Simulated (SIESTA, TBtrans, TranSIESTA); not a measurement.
# two Au(111) faces with their outer planes 3.7 Å apart: electron transport

How does two Au(111) faces with their outer planes 3.7 Å apart carry current as the voltage rises? The current runs along the third cell vector; the first and last atoms are layers of the leads.

Main program and level: SIESTA 5.4.2, TranSIESTA 5.4.2 and TBtrans 5.4.2; PBEsol, numerical atomic orbitals (SZP), PseudoDojo norm-conserving files converted to PSML; Green functions with half-infinite leads, in the first sound run; inputs show where later runs differ.

## Step 1: The structure

The cell holds 12 atoms: 12 Au. Its edges and angles: a = 2.949 Å, b = 2.949 Å, c = 30.183 Å, α = 90.0°, β = 90.0°, γ = 60.0°. Regions: left electrode layer, 3 atoms (3 Au); scattering region, 6 atoms (6 Au); right electrode layer, 3 atoms (3 Au). The structure's axis is c.

Coordinates:

```xyz
12
Lattice="2.9486 0.0000 0.0000 1.4743 2.5536 0.0000 0.0000 0.0000 30.1831" Properties=species:S:1:pos:R:3 pbc="T T T"
Au    0.0000    0.0000    1.2038
Au    1.4743    0.8512    3.6113
Au    2.9486    1.7024    6.0189
Au    0.0000    0.0000    8.4264
Au    1.4743    0.8512   10.8340
Au    2.9486    1.7024   13.2415
Au    0.0000    0.0000   16.9415
Au    1.4743    0.8512   19.3491
Au    2.9486    1.7024   21.7566
Au    0.0000    0.0000   24.1642
Au    1.4743    0.8512   26.5717
Au    2.9486    1.7024   28.9793
```

## Step 2: Bulk run of the lead

The half-infinite leads enter through self-energies, which come from the Hamiltonian of one bulk principal layer. This run also gives the lead's Fermi level, to which the junction is matched.

Input file ELEC.fdf:

```
SystemLabel ELEC
NumberOfAtoms 3
NumberOfSpecies 1
%block ChemicalSpeciesLabel
  1 79 Au
%endblock ChemicalSpeciesLabel
LatticeConstant 1.0 Ang
%block LatticeVectors
  2.948635 0.000000 0.000000
  1.474318 2.553593 0.000000
  0.000000 0.000000 7.222652
%endblock LatticeVectors
AtomicCoordinatesFormat Ang
%block AtomicCoordinatesAndAtomicSpecies
  0.000000 0.000000 1.203775 1
  1.474318 0.851198 3.611326 1
  2.948635 1.702395 6.018877 1
%endblock AtomicCoordinatesAndAtomicSpecies
XC.Functional GGA
XC.Authors PBEsol
PAO.BasisSize SZP
PAO.EnergyShift 0.01 Ry
PAO.SplitNorm 0.15
Mesh.Cutoff 300 Ry
ElectronicTemperature 300 K
Spin non-polarized
MaxSCFIterations 200
SCF.MustConverge true
SCF.DM.Tolerance 0.0001
SCF.H.Tolerance 0.001 eV
SCF.Mixer.Method Pulay
SCF.Mixer.Weight 0.05
SCF.Mixer.History 10
WriteMullikenPop 1
%block kgrid.MonkhorstPack
  10 0 0 0.0
  0 10 0 0.0
  0 0 14 0.0
%endblock kgrid.MonkhorstPack
Diag.ParallelOverK true
TS.HS.Save true
TS.DE.Save true
```

Launch:

```console
OMP_NUM_THREADS=1 mpirun -n 4 siesta ELEC.fdf > main.lead.out
```

The log of the run:

```text
[set-up: chosen lines alone; mixer, timer, moment and ruler lines and repeats of a warning are left out throughout]
                           *  WELCOME TO SIESTA  *
reinit: Reading from file ELEC.fdf
reinit: System Label: ELEC
Semicore shell(s) with  8 electrons included in the valence for Au
%block PAO.Basis                 # Define Basis set
# WARNING: This information might be incomplete!
Au                    5                    # Species label, number of l-shells
 n=5   0   1                         # n, l, Nzeta
   2.437
   1.000
 n=6   0   1                         # n, l, Nzeta
   6.081
   1.000
 n=5   1   1                         # n, l, Nzeta
   2.873
   1.000
 n=6   1   1                         # n, l, Nzeta
   6.081
   1.000
 n=5   2   1                         # n, l, Nzeta
   4.658
   1.000
%endblock PAO.Basis
siesta: System type = bulk
initatomlists: Number of atoms, orbitals, and projectors:      3    39    75
redata: Spin configuration                          = none
redata: Mesh Cutoff                                 =   300.0000 Ry
redata: Max. number of SCF Iter                     =      200
Total number of electrons:    57.000000
siesta: k-grid: Number of k-points = 760
Attempting to read DM from file... Failed...
InitMesh: MESH = 30 x 30 x 80 = 72000
InitMesh: Mesh cutoff (required, used) =   300.000   339.069 Ry
[...]
iscf     Eharris(eV)        E_KS(eV)     FreeEng(eV)     dDmax    Ef(eV) dHmax(eV)
   scf:    1   -12021.533618   -12024.755637   -12024.760498  0.646641  0.621171  9.519786
   scf:    2   -12026.207298   -12025.488050   -12025.492759  0.013184  0.397055  8.729648
   scf:    3   -12031.589871   -12029.331303   -12029.333375  0.141229 -1.698161  0.071711
   scf:    4   -12029.332304   -12029.331823   -12029.333910  0.000752 -1.701037  0.058968
   scf:    5   -12029.332628   -12029.332260   -12029.334353  0.001221 -1.728841  0.014049
   scf:    6   -12029.332218   -12029.332240   -12029.334330  0.000179 -1.731657  0.013119
   scf:    7   -12029.332127   -12029.332214   -12029.334322  0.000900 -1.731514  0.032378
mix: Pulay -- inversion failed, > SVD [rank/size] 3 / 6
   scf:    8   -12029.332309   -12029.332271   -12029.334370  0.000467 -1.738656  0.001450
   scf:    9   -12029.332270   -12029.332270   -12029.334371  0.000014 -1.739118  0.000898
SCF Convergence by DM+H criterion
max |DM_out - DM_in|         :     0.0000136897
max |H_out - H_in|      (eV) :     0.0008981590
SCF cycle converged after 9 iterations
[...]
siesta: E_KS(eV) =           -12029.3323
[...]
Max    0.000692    constrained
[...]
siesta: Final energy (eV):
siesta:  Band Struct. =   -1897.012153
siesta:       Kinetic =    3449.113769
siesta:       Hartree =    2203.676791
siesta:         Edftu =       0.000000
siesta:       Eso     =       0.000000
siesta:    Ext. field =       0.000000
siesta:         Exch. =   -1914.845535
siesta:         Corr. =    -130.949746
siesta:     Bulk bias =       0.000000
siesta:   Exch.-corr. =   -2045.795280
siesta:  Ion-electron =   -8238.692165
siesta:       Ion-ion =   -7397.635385
siesta:       Ekinion =       0.000000
siesta: D3 dispersion =       0.000000
siesta:         Total =  -12029.332270
siesta:         Fermi =      -1.739118
[...]
WARNING: BASIS_ENTHALPY and BASIS_HARRIS_ENTHALPY files are deprecated. They will be removed in future releases.
[...]
Mulliken Atomic Populations:
Atom #   charge [q] valence [e]  Species
     1     0.000012   18.999988  Au
     2    -0.000024   19.000024  Au
     3     0.000012   18.999988  Au
--------------------
 Total     0.000000
[...]
Job completed
Job completed
```

Wall time 4.7 s (4 MPI ranks of Arm Neoverse V1, shared host); peak memory 0.62 GiB.

This step gave:

* free energy: -12029.3344 eV
* Fermi energy: -1.739 eV
* orbitals: 39
* largest coupling past the next principal layer: 0 eV

SIESTA lists orbital radii in bohr. The longest on the lead's atoms, 6.08 bohr, is 3.22 Å, so two such orbitals overlap up to 6.44 Å; the nearest atoms of layers two apart are 9.78 Å apart. The projectors of the pseudopotentials let the Hamiltonian reach a little farther than the overlap.

A principal layer may touch only the next one. The stored Hamiltonian has no element past the next layer.

## Step 3: Self-consistent junction, 0 V

This step: PBEsol, numerical atomic orbitals (SZP), PseudoDojo norm-conserving files converted to PSML; open system by non-equilibrium Green functions (TranSIESTA 5.4.2).

Now the junction itself. A periodic cycle gives a start, then the density is found from Green functions with open boundaries, summed on a complex contour that starts below the deepest valence shell.

Input file DEV.fdf:

```
SystemLabel DEV
NumberOfAtoms 12
NumberOfSpecies 1
%block ChemicalSpeciesLabel
  1 79 Au
%endblock ChemicalSpeciesLabel
LatticeConstant 1.0 Ang
%block LatticeVectors
  2.948635 0.000000 0.000000
  1.474318 2.553593 0.000000
  0.000000 0.000000 30.183057
%endblock LatticeVectors
AtomicCoordinatesFormat Ang
%block AtomicCoordinatesAndAtomicSpecies
  0.000000 0.000000 1.203775 1
  1.474318 0.851198 3.611326 1
  2.948635 1.702395 6.018877 1
  0.000000 0.000000 8.426427 1
  1.474318 0.851198 10.833978 1
  2.948635 1.702395 13.241528 1
  0.000000 0.000000 16.941528 1
  1.474318 0.851198 19.349079 1
  2.948635 1.702395 21.756630 1
  0.000000 0.000000 24.164180 1
  1.474318 0.851198 26.571731 1
  2.948635 1.702395 28.979282 1
%endblock AtomicCoordinatesAndAtomicSpecies
XC.Functional GGA
XC.Authors PBEsol
PAO.BasisSize SZP
PAO.EnergyShift 0.01 Ry
PAO.SplitNorm 0.15
Mesh.Cutoff 300 Ry
ElectronicTemperature 300 K
Spin non-polarized
MaxSCFIterations 200
SCF.MustConverge true
SCF.DM.Tolerance 0.002
SCF.H.Tolerance 0.03 eV
TS.SCF.DM.Tolerance 0.0001
TS.SCF.H.Tolerance 2.205e-04 Ry
SCF.Mixer.Method Pulay
SCF.Mixer.Weight 0.05
SCF.Mixer.History 10
WriteMullikenPop 1
%block kgrid.MonkhorstPack
  10 0 0 0.0
  0 10 0 0.0
  0 0 2 0.0
%endblock kgrid.MonkhorstPack
%block TS.Elecs
  Left
  Right
%endblock TS.Elecs
%block TS.Elec.Left
  HS ELEC.TSHS
  DM-init bulk
  chemical-potential Left
  semi-inf-direction -A3
  electrode-position 1
  bulk true
  Eta 0.0001 eV
  Out-of-core true
  tbt.Out-of-core false
%endblock TS.Elec.Left
%block TS.Elec.Right
  HS ELEC.TSHS
  DM-init bulk
  chemical-potential Right
  semi-inf-direction +A3
  electrode-position end -1
  bulk true
  Eta 0.0001 eV
  Out-of-core true
  tbt.Out-of-core false
%endblock TS.Elec.Right
%block TS.ChemPots
  Left
  Right
%endblock TS.ChemPots
%block TS.ChemPot.Left
  mu V/2
  contour.eq
    begin
      C-Left
      T-Left
    end
%endblock TS.ChemPot.Left
%block TS.Contour.C-Left
  part circle
  from -130.0 eV + V/2 to -10 kT + V/2
  points 40
  method g-legendre
%endblock TS.Contour.C-Left
%block TS.Contour.T-Left
  part tail
  from prev to inf
  points 10
  method g-fermi
%endblock TS.Contour.T-Left
%block TS.ChemPot.Right
  mu -V/2
  contour.eq
    begin
      C-Right
      T-Right
    end
%endblock TS.ChemPot.Right
%block TS.Contour.C-Right
  part circle
  from -130.0 eV - V/2 to -10 kT - V/2
  points 40
  method g-legendre
%endblock TS.Contour.C-Right
%block TS.Contour.T-Right
  part tail
  from prev to inf
  points 10
  method g-fermi
%endblock TS.Contour.T-Right
TS.Elecs.Neglect.Principal true
TS.Contours.Eq.Pole 2.5 eV
%block TS.Contours.nEq
  neq
%endblock TS.Contours.nEq
%block TS.Contour.nEq.neq
  part line
  from -|V|/2 - 5 kT to |V|/2 + 5 kT
  delta 0.02 eV
  method mid-rule
%endblock TS.Contour.nEq.neq
Diag.ParallelOverK true
SaveElectrostaticPotential true
DM.UseSaveDM true
SolutionMethod transiesta
TS.Voltage 0 eV
TS.SCF.dQ.Converge false
TS.Contours.nEq.Eta 0.005 eV
```

Launch:

```console
OMP_NUM_THREADS=1 mpirun -n 4 siesta DEV.fdf > main.scf0.out
```

The log of the run:

```text
[set-up: chosen lines alone; mixer, timer, moment and ruler lines and repeats of a warning are left out throughout]
                           *  WELCOME TO SIESTA  *
reinit: Reading from file DEV.fdf
reinit: System Label: DEV
Semicore shell(s) with  8 electrons included in the valence for Au
# WARNING: This information might be incomplete!
siesta: System type = bulk
initatomlists: Number of atoms, orbitals, and projectors:     12   156   300
redata: Spin configuration                          = none
redata: Mesh Cutoff                                 =   300.0000 Ry
redata: Max. number of SCF Iter                     =      200
Total number of electrons:   228.000000
siesta: k-grid: Number of k-points = 116
Electrode: Left has very few k-points in the semi-infinite direction, at least 20 is recommended.
ts: Voltage                                         =    0.0000 Volts
ts: Electronic temperature                          =  300.000000 K
ts: Solution method                                 =    BTD
ts:           >> Electrodes <<
ts: >> Left
ts:   Semi-infinite direction for electrode         = negative wrt. E3
ts:   Chemical shift                                =    0.000000 eV
ts:   Electronic temperature                        =  300.000000 K
ts:   Bulk H, S in electrode region                 =    T
ts: >> Right
ts:   Semi-infinite direction for electrode         = positive wrt. E3
ts:   Chemical shift                                =    0.000000 eV
ts:   Electronic temperature                        =  300.000000 K
ts:   Bulk H, S in electrode region                 =    T
ts:            >> Residual contour <<
ts:    Number of poles                              =   16
ts:          >> Equilibrium contour <<
 Left principal cell is perfect!
 Right principal cell is perfect!
Attempting to read DM, EDM from TSDE file... Failed...
Attempting to read DM from file... Failed...
transiesta: Initialization run using siesta
InitMesh: MESH = 30 x 30 x 320 = 288000
InitMesh: Mesh cutoff (required, used) =   300.000   310.653 Ry
[...]
iscf     Eharris(eV)        E_KS(eV)     FreeEng(eV)     dDmax    Ef(eV) dHmax(eV)
   scf:    1   -48053.344643   -48087.232298   -48087.249661  0.649886  0.532857 40.744401
   scf:    2   -47765.118822   -48003.739270   -48003.756904  0.173370  1.072803172.881257
   scf:    3   -48132.502065   -48093.182787   -48093.197618  0.135115  0.376678 54.498080
   scf:    4   -48099.520888   -48104.108037   -48104.120354  0.091769 -0.913283 18.171336
   scf:    5   -48010.758028   -48068.037593   -48068.052537  0.093633 -2.924502 57.762140
   scf:    6   -48096.443153   -48083.072135   -48083.084871  0.031471 -2.872849 42.309584
   scf:    7   -48115.176001   -48100.851681   -48100.867015  0.079177 -3.188837 34.206073
   scf:    8   -48070.369089   -48105.325503   -48105.339119  0.076637 -2.268904 49.231041
   scf:    9   -48089.953178   -48098.596418   -48098.607900  0.022670 -2.031505 54.698513
   scf:   10   -48095.151146   -48096.931188   -48096.942586  0.003785 -2.007648 58.942841
   scf:   11   -48115.758128   -48115.738605   -48115.748170  0.058377 -2.903196  5.072848
   scf:   12   -48116.143406   -48116.007066   -48116.017178  0.006182 -2.985154  1.366489
   scf:   13   -48115.875249   -48115.980798   -48115.991149  0.004833 -3.072736  4.134227
   scf:   14   -48115.955060   -48115.968447   -48115.978722  0.001057 -3.080028  4.582418
   scf:   15   -48115.994423   -48116.043428   -48116.053839  0.002310 -3.038165  1.297510
   scf:   16   -48116.047990   -48116.049716   -48116.060096  0.000643 -3.045303  0.284083
   scf:   17   -48116.037968   -48116.047316   -48116.057874  0.001627 -3.049039  0.699804
   scf:   18   -48116.046096   -48116.049840   -48116.060249  0.000917 -3.056285  0.572892
   scf:   19   -48116.050717   -48116.051043   -48116.061394  0.000515 -3.051806  0.107772
   scf:   20   -48116.049529   -48116.050621   -48116.060989  0.000204 -3.057283  0.351617
   scf:   21   -48116.051105   -48116.051088   -48116.061441  0.000218 -3.056797  0.016000
SCF Convergence by DM+H criterion
max |DM_out - DM_in|         :     0.0002182764
max |H_out - H_in|      (eV) :     0.0159998735
SCF cycle converged after 21 iterations
[...]
*  WELCOME TO TRANSIESTA  *
[...]
transiesta: Initializing bulk DM in electrodes.
[...]
transiesta: Charge distribution, target =    228.00000
Total charge                  [Q]  :    228.00056
Device                        [D]  :    113.44429
Left                          [E1] :    56.44659
Left                 / device [C1] :     0.55484
Right                         [E2] :    56.44659
Right                / device [C2] :     0.55484
Other                         [O]  :      0.55341
Excess charge                [dQ]  :  5.61665E-04
ts-q:         D        E1        C1        E2        C2         dQ
ts-q:   113.502    56.447     0.556    56.447     0.556  0.613E-01
[...]
iscf     Eharris(eV)        E_KS(eV)     FreeEng(eV)     dDmax    Ef(eV) dHmax(eV)
ts-scf:    1   -55398.432887   -55398.285749   -55398.285749  0.002345 -3.056797  2.442235
ts-q:   113.213    56.447     0.552    56.447     0.552 -0.236E+00
ts-scf:    2   -55393.730936   -55397.236874   -55397.236874  0.010727 -3.056797  9.881374
ts-q:   113.449    56.447     0.555    56.447     0.555  0.661E-02
ts-scf:    3   -55399.000818   -55398.175395   -55398.175395  0.008865 -3.056797  0.140568
ts-q:   113.449    56.447     0.555    56.447     0.555  0.669E-02
ts-scf:    4   -55398.176183   -55398.175741   -55398.175741  0.000005 -3.056797  0.143198
ts-q:   113.444    56.447     0.555    56.447     0.555  0.467E-03
ts-scf:    5   -55398.117965   -55398.150671   -55398.150671  0.000324 -3.056797  0.051975
ts-q:   113.440    56.447     0.554    56.447     0.554 -0.461E-02
ts-scf:    6   -55398.101914   -55398.129585   -55398.129585  0.000265 -3.056797  0.135619
ts-q:   113.456    56.447     0.555    56.447     0.555  0.126E-01
ts-scf:    7   -55398.229613   -55398.171503   -55398.171503  0.000774 -3.056797  0.330108
ts-q:   113.449    56.447     0.554    56.447     0.554  0.402E-02
ts-scf:    8   -55398.111392   -55398.146542   -55398.146542  0.000309 -3.056797  0.109427
mix: Pulay -- inversion failed, > SVD [rank/size] 5 / 7
ts-q:   113.445    56.447     0.554    56.447     0.554  0.265E-03
ts-scf:    9   -55398.122143   -55398.136641   -55398.136641  0.000172 -3.056797  0.003422
ts-q:   113.445    56.447     0.554    56.447     0.554  0.267E-03
ts-scf:   10   -55398.136858   -55398.136749   -55398.136749  0.000006 -3.056797  0.002653
SCF Convergence by DM+H criterion
max |DM_out - DM_in|         :     0.0000060674
max |H_out - H_in|      (eV) :     0.0026534511
     Q(TS) - Q(dev)          :     0.0002667104
SCF cycle converged after 10 iterations
[...]
siesta: E_KS(eV) =           -48116.0740
[...]
Max    0.635387    constrained
[...]
Max    0.635387    constrained
[...]
transiesta: Charge distribution, target =    228.00000
Total charge                  [Q]  :    228.00027
Device                        [D]  :    113.44501
Left                          [E1] :    56.44659
Left                 / device [C1] :     0.55433
Right                         [E2] :    56.44659
Right                / device [C2] :     0.55433
Other                         [O]  :      0.55341
Excess charge                [dQ]  :  2.66710E-04
[...]
siesta: Final energy (eV):
siesta:  Band Struct. =   -7878.375853
siesta:       Kinetic =   13800.501751
siesta:       Hartree =   11662.726818
siesta:         Edftu =       0.000000
siesta:       Eso     =       0.000000
siesta:    Ext. field =       0.000000
siesta:         Exch. =   -7659.271013
siesta:         Corr. =    -523.137668
siesta:     Bulk bias =       0.000000
siesta:   Exch.-corr. =   -8182.408681
siesta:  Ion-electron =  -38946.422495
siesta:       Ion-ion =  -26450.471390
siesta:       Ekinion =       0.000000
siesta: D3 dispersion =       0.000000
siesta:         Total =  -48116.073997
ts:         E-dN  =       0.000000
ts:     Band Stru =   -3935.262287
ts:       Kinetic =    6907.515763
ts:      Ion-elec =  -39335.499258
ts:         Total =  -55398.136749
siesta:         Fermi =      -3.056797
siesta: Atomic forces (eV/Ang):
siesta:      1   -0.000000    0.000000    0.001149
siesta:      2    0.000000   -0.000000    0.003042
siesta:      3   -0.000001   -0.000000   -0.250081
siesta:      4    0.000000    0.000000    0.065027
siesta:      5    0.000000    0.000000   -0.059518
siesta:      6   -0.000003   -0.000002   -0.635373
siesta:      7    0.000003    0.000002    0.635387
siesta:      8    0.000000    0.000000    0.059467
siesta:      9   -0.000001   -0.000000   -0.065029
siesta:     10    0.000001    0.000000    0.250106
siesta:     11   -0.000000   -0.000000   -0.003035
siesta:     12   -0.000000   -0.000000   -0.001143
siesta: ----------------------------------------
siesta:    Tot    0.000001    0.000000   -0.000000
[...]
WARNING: BASIS_ENTHALPY and BASIS_HARRIS_ENTHALPY files are deprecated. They will be removed in future releases.
[...]
Mulliken Atomic Populations:
Atom #   charge [q] valence [e]  Species
     1     0.000012   18.999988  Au
     2    -0.000033   19.000033  Au
     3    -0.000440   19.000440  Au
     4    -0.001736   19.001736  Au
     5    -0.030242   19.030242  Au
     6     0.032305   18.967695  Au
     7     0.032308   18.967692  Au
     8    -0.030239   19.030239  Au
     9    -0.001742   19.001742  Au
    10    -0.000439   19.000439  Au
    11    -0.000033   19.000033  Au
    12     0.000012   18.999988  Au
--------------------
 Total    -0.000267
[...]
Job completed
Job completed
```

It took 36 s on 4 MPI ranks; peak memory 0.72 GiB.

Numbers from this step:

* orbitals: 156
* excess charge of the open region: 2.67e-4 e

The open region is not held to a fixed charge; it ends 2.7e-4 electron over neutrality, which is small.

(Part 1 of 4 ends here.)

[Logs are printed without paths, hosts, clocks, repeated set-up lines and the standing remarks that a program may print on its own settings, such as how far it seeks lower states.]

[Hosts, paths, dates, database ids (printed as entryN), source tags and the programs' standing remarks are cut or masked in the printed files.]

[The hand estimate by Mott's formula is printed only where it lies within 25 % of the full integral.]
